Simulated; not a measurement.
# NiSi2/Si/NiSi2: the effect of an inserted layer, part 7 of 7

The clean NiSi2/Si/NiSi2 junction against two with a changed interface. Both electrodes are NiSi2 fluorite(111); the barrier is Si diamond(111) (whole bilayers). In the first transport cell, after relaxation, the nearest pair of electrode and barrier is Si–Si at 2.36 Å, along the normal, at the lower face and Si–Si at 2.36 Å, along the normal, at the upper one. Added layers are forced onto the same net, whatever their own spacing. All share a net of side 3.854 Å, which strains the lower electrode by +0.4 % and the barrier by -0.4 %, against typed lattice constants near PBE's. The first steps treat the bulk electrodes alone.

PBE DFT, plane waves, PAW files (the session's first sound run).

So far, transmission at the Fermi level (a spin, zone mean): step 4 (transmission over a wide range of energy, inserted clean, atomic planes in the …) 0.0942; step 5 (conductance on a fine mesh, inserted clean, atomic planes in the barrier 6) 0.125; step 7 (transmission over a wide range of energy, inserted 1 monolayer of La at the …) 0.0941; step 8 (conductance on a fine mesh, inserted 1 monolayer of La at the left face, gap …) 0.0666.

### 10. The open system: T(E), inserted 1 monolayer of Ta at the left face, gap between the electrodes 13.36 Å

This step: PBE DFT, plane waves, PAW files; ballistic transmission by layer matching between semi-infinite leads.

System of this step: NiSi2/1 monolayer of Ta/Si/NiSi2. The cell holds 57 atoms: 40 Si, 16 Ni and 1 Ta. Cell: a = 3.854 Å, b = 3.854 Å, c = 77.800 Å, α = 90.0°, β = 90.0°, γ = 120.0°. Regions: left electrode, 25 atoms (17 Si and 8 Ni); barrier, 7 atoms (1 Ta and 6 Si); right electrode, 25 atoms (17 Si and 8 Ni). Vacuum lies along c.

A wide window again for the changed junction, to set beside the clean one.

input.yaml

```yaml
crystal:
  lattice:
    - [3.854, 0.0, 0.0]
    - [-1.927, 3.3376619062, 0.0]
    - [0.0, 0.0, 77.8000878802]
  atoms:
    - { symbol: Si, position: [0.0, 0.0, 0.0899741914] }
    - { symbol: Si, position: [0.66666667, 0.33333333, 0.1101016513] }
    - { symbol: Ni, position: [0.0, 0.0, 0.1203114661] }
    - { symbol: Si, position: [0.33333333, 0.66666667, 0.1305212808] }
    - { symbol: Si, position: [0.0, 0.0, 0.1506487408] }
    - { symbol: Ni, position: [0.33333333, 0.66666667, 0.1608585555] }
    - { symbol: Si, position: [0.66666667, 0.33333333, 0.1710683703] }
    - { symbol: Si, position: [0.33333333, 0.66666667, 0.1911958302] }
    - { symbol: Ni, position: [0.66666667, 0.33333333, 0.2014056449] }
    - { symbol: Si, position: [0.0, 0.0, 0.2116154597] }
    - { symbol: Si, position: [0.66666667, 0.33333333, 0.2317429196] }
    - { symbol: Ni, position: [0.0, 0.0, 0.2419527343] }
    - { symbol: Si, position: [0.33333333, 0.66666667, 0.2521625491] }
    - { symbol: Si, position: [0.0, 0.0, 0.272290009] }
    - { symbol: Ni, position: [0.33333333, 0.66666667, 0.2824998238] }
    - { symbol: Si, position: [0.66666667, 0.33333333, 0.2927096385] }
    - { symbol: Si, position: [0.33333333, 0.66666667, 0.3128370984] }
    - { symbol: Ni, position: [0.66666667, 0.33333333, 0.3230469132] }
    - { symbol: Si, position: [0.0, 0.0, 0.3332567279] }
    - { symbol: Si, position: [0.66666667, 0.33333333, 0.3533841879] }
    - { symbol: Ni, position: [0.0, 0.0, 0.3635940026] }
    - { symbol: Si, position: [0.33333333, 0.66666667, 0.3738038174] }
    - { symbol: Si, position: [0.0, 0.0, 0.3939312773] }
    - { symbol: Ni, position: [0.33333333, 0.66666667, 0.404141092] }
    - { symbol: Si, position: [0.66666667, 0.33333333, 0.413224245] }
    - { symbol: Ta, position: [0.0, 0.0, 0.4290029476] }
    - { symbol: Si, position: [0.0, 0.0, 0.4622732252] }
    - { symbol: Si, position: [0.33333333, 0.66666667, 0.473091003] }
    - { symbol: Si, position: [0.33333333, 0.66666667, 0.5036870845] }
    - { symbol: Si, position: [0.66666667, 0.33333333, 0.5139001641] }
    - { symbol: Si, position: [0.66666667, 0.33333333, 0.5444304978] }
    - { symbol: Si, position: [0.0, 0.0, 0.5545723425] }
    - { symbol: Si, position: [0.0, 0.0, 0.5849121568] }
    - { symbol: Ni, position: [0.33333333, 0.66666667, 0.595858908] }
    - { symbol: Si, position: [0.66666667, 0.33333333, 0.6060687227] }
    - { symbol: Si, position: [0.33333333, 0.66666667, 0.6261961826] }
    - { symbol: Ni, position: [0.66666667, 0.33333333, 0.6364059974] }
    - { symbol: Si, position: [0.0, 0.0, 0.6466158121] }
    - { symbol: Si, position: [0.66666667, 0.33333333, 0.6667432721] }
    - { symbol: Ni, position: [0.0, 0.0, 0.6769530868] }
    - { symbol: Si, position: [0.33333333, 0.66666667, 0.6871629016] }
    - { symbol: Si, position: [0.0, 0.0, 0.7072903615] }
    - { symbol: Ni, position: [0.33333333, 0.66666667, 0.7175001762] }
    - { symbol: Si, position: [0.66666667, 0.33333333, 0.727709991] }
    - { symbol: Si, position: [0.33333333, 0.66666667, 0.7478374509] }
    - { symbol: Ni, position: [0.66666667, 0.33333333, 0.7580472657] }
    - { symbol: Si, position: [0.0, 0.0, 0.7682570804] }
    - { symbol: Si, position: [0.66666667, 0.33333333, 0.7883845403] }
    - { symbol: Ni, position: [0.0, 0.0, 0.7985943551] }
    - { symbol: Si, position: [0.33333333, 0.66666667, 0.8088041698] }
    - { symbol: Si, position: [0.0, 0.0, 0.8289316297] }
    - { symbol: Ni, position: [0.33333333, 0.66666667, 0.8391414445] }
    - { symbol: Si, position: [0.66666667, 0.33333333, 0.8493512592] }
    - { symbol: Si, position: [0.33333333, 0.66666667, 0.8694787192] }
    - { symbol: Ni, position: [0.66666667, 0.33333333, 0.8796885339] }
    - { symbol: Si, position: [0.0, 0.0, 0.8898983487] }
    - { symbol: Si, position: [0.66666667, 0.33333333, 0.9100258086] }
kpoints:
  mp_grid: { grid: [8, 8, 1] }
scf:
  occupations: { method: fermi_dirac, width: 0.1 }
  max_iter: 150
hamiltonian:
  xc: pbe
output:
  transmission:
    kmesh: [12, 12]
    e_range: [-2.5, 2.5]
    de: 0.1
    leads: [[10, 13], [43, 46]]
  dos: { projected: true, e_range: [-6, 5], de: 0.05 }
  write_potential: true
  write_density: true
  volumetric_format: npy
```

The run is started by

```console
dft run input.yaml --threads 8 --pin off --max-ram 24576MiB --backend cpu --events-out ev --progress --plain --runs-dir out
```

Numbers of over 12 decimals in the logs are rounded to 6 here.

The log of the run:

```text
[...]
Crystal: 57 atoms, lattice volume = 1000.770 Å³
Basis set: ecut = 420 eV, 19665 PW (Γ)
Bands: 288, of which v1, the nominal top of the filled ones, is band 231 counted from 1 (230 counted from 0)
Symmetry: 6 space group operations
[...]
k-points: 10 of 64 (time reversal used)
[...]
--- Transmission ---
  basis      : 121 plane waves across, 78 finite elements along
  points     : 19, standing for a mesh of 12 x 12
[...]
channels       : 1.076389e0 a spin
[...]
slowest decay  : 0.0374 /Å at (0.3333, 0.1667)
[...]
channels       : 1.076389e0 a spin
[...]
slowest decay  : 0.0236 /Å at (0.3333, 0.1667)
  junction   : crystal 0 to crystal 1, 20.40 to 57.40 Å
    transmission   : 1.153455e-1 a spin
[...]
[key lines of the parts left out:]
SCF converged after 10 iterations
Free energy (F): -128812.975448 eV
Fermi energy:    8.741815 eV
```

Elapsed: 3.4 min, on 8 threads of Arm Neoverse V2, shared host; peak memory 10 GiB.

One spin. Table of transmission, zone mean by energy, zero at the Fermi level:

```
energy (eV)  transmission, zone mean
      -2.50                    0.246
      -2.30                    0.323
      -2.10                    0.358
      -2.00                    0.261
      -1.80                    0.201
      -1.50                    0.238
      -1.40                    0.264
      -1.30                    0.203
      -1.10                    0.332
      -0.80                    0.205
      -0.60                    0.200
      -0.40                    0.114
      -0.10                    0.155
       0.00                    0.115
       0.10                   0.0493
       0.40                   0.0459
       0.60                   0.0401
       0.80                   0.0329
       1.10                    0.128
       1.30                    0.167
       1.50                    0.133
       1.80                    0.176
       2.00                    0.158
       2.30                    0.538
       2.50                    0.706
```

At the Fermi level the transmission is 0.12, as a zone mean for one spin on this coarse mesh. In the worse lead the potential repeats within 12 meV, which the program lets pass.

### 11. Conductance, inserted 1 monolayer of Ta at the left face, gap between the electrodes 13.36 Å

The conductance of the changed junction, on the mesh and energies of the first conductance run.

Edit input.yaml of step 10 so:

```diff
@@ -72,9 +72,5 @@
   transmission:
-    kmesh: [12, 12]
-    e_range: [-2.5, 2.5]
-    de: 0.1
+    kmesh: [24, 24]
+    e_range: [-0.26, 0.27]
+    de: 0.0375
     leads: [[10, 13], [43, 46]]
-  dos: { projected: true, e_range: [-6, 5], de: 0.05 }
-  write_potential: true
-  write_density: true
-  volumetric_format: npy
```

The log of the run:

```text
[...]
Crystal: 57 atoms, lattice volume = 1000.770 Å³
Basis set: ecut = 420 eV, 19665 PW (Γ)
Bands: 288, of which v1, the nominal top of the filled ones, is band 231 counted from 1 (230 counted from 0)
Symmetry: 6 space group operations
[...]
k-points: 10 of 64 (time reversal used)
[...]
channels       : 1.019097e0 a spin
[...]
slowest decay  : 0.0145 /Å at (0.2083, 0.1667)
[...]
filled         : 17.8 meV under the level at which it is neutral
    channels       : 1.019097e0 a spin
[...]
slowest decay  : 0.0175 /Å at (0.3333, 0.1667)
  junction   : crystal 0 to crystal 1, 20.40 to 57.40 Å
    transmission   : 1.063436e-1 a spin
[...]
resistance     : 1.3066e-2 Ω µm² beyond half of each lead's own
[key lines of the parts left out:]
SCF converged after 10 iterations
Free energy (F): -128812.975448 eV
Fermi energy:    8.741815 eV
```

Elapsed: 3.9 min, on 8 threads; peak memory 9.7 GiB; 26 min of CPU time.

G = 6.8e13 S/m² (1/G = 0.0147 Ω µm²), 0.93 times the clean junction, a change inside the error estimates. The largest error estimate is 22 %, from the leads' potential steps. In the worse lead the potential repeats within 12 meV, which the program lets pass, though it still puts 22 % of error on the junction's conductance through them.

### 12. The runs side by side

This step: Conductance with and without an inserted layer.

No new run: the results side by side.

Ladder, by row:

```
                             level        run  G (S/m²)  resistance beyond half of each lead's own (Ω µm²)  core seconds
                             clean  converged   7.33e13                                            0.01204          1008
1 monolayer of La at the left face  converged   3.77e13                                            0.02489          1642
1 monolayer of Ta at the left face  converged   6.81e13                                            0.01307          1549
```

### 13. Outcome

| Property | Result |
| --- | --- |
| conductance, clean | 7.3e13 S/m² |
| conductance, 1 monolayer of La at the left face | 3.8e13 S/m² |
| conductance, 1 monolayer of Ta at the left face | 6.8e13 S/m² |

What this shows: With 1 monolayer of La at the left face the conductance is 0.51 times that of the clean junction. With 1 monolayer of Ta at the left face the conductance is 0.93 times that of the clean junction, a change inside the error estimates. The program's largest error estimate on these conductances is 33 %, from the leads' potential steps, in the run that gave 3.8e13 S/m². No spin-orbit coupling, phonons, disorder or image charges enter; the interfaces are ordered, one cell wide and lattice-matched by strain. Semilocal gaps are too small, which can bring a band edge of the barrier nearer to the Fermi level than it is.

[Logs are printed without paths, hosts, clocks, repeated set-up lines and the standing remarks that a program may print on its own settings, such as how far it seeks lower states.]

[Hosts, paths, dates, database ids (printed as entryN), source tags and the programs' standing remarks are cut or masked in the printed files.]
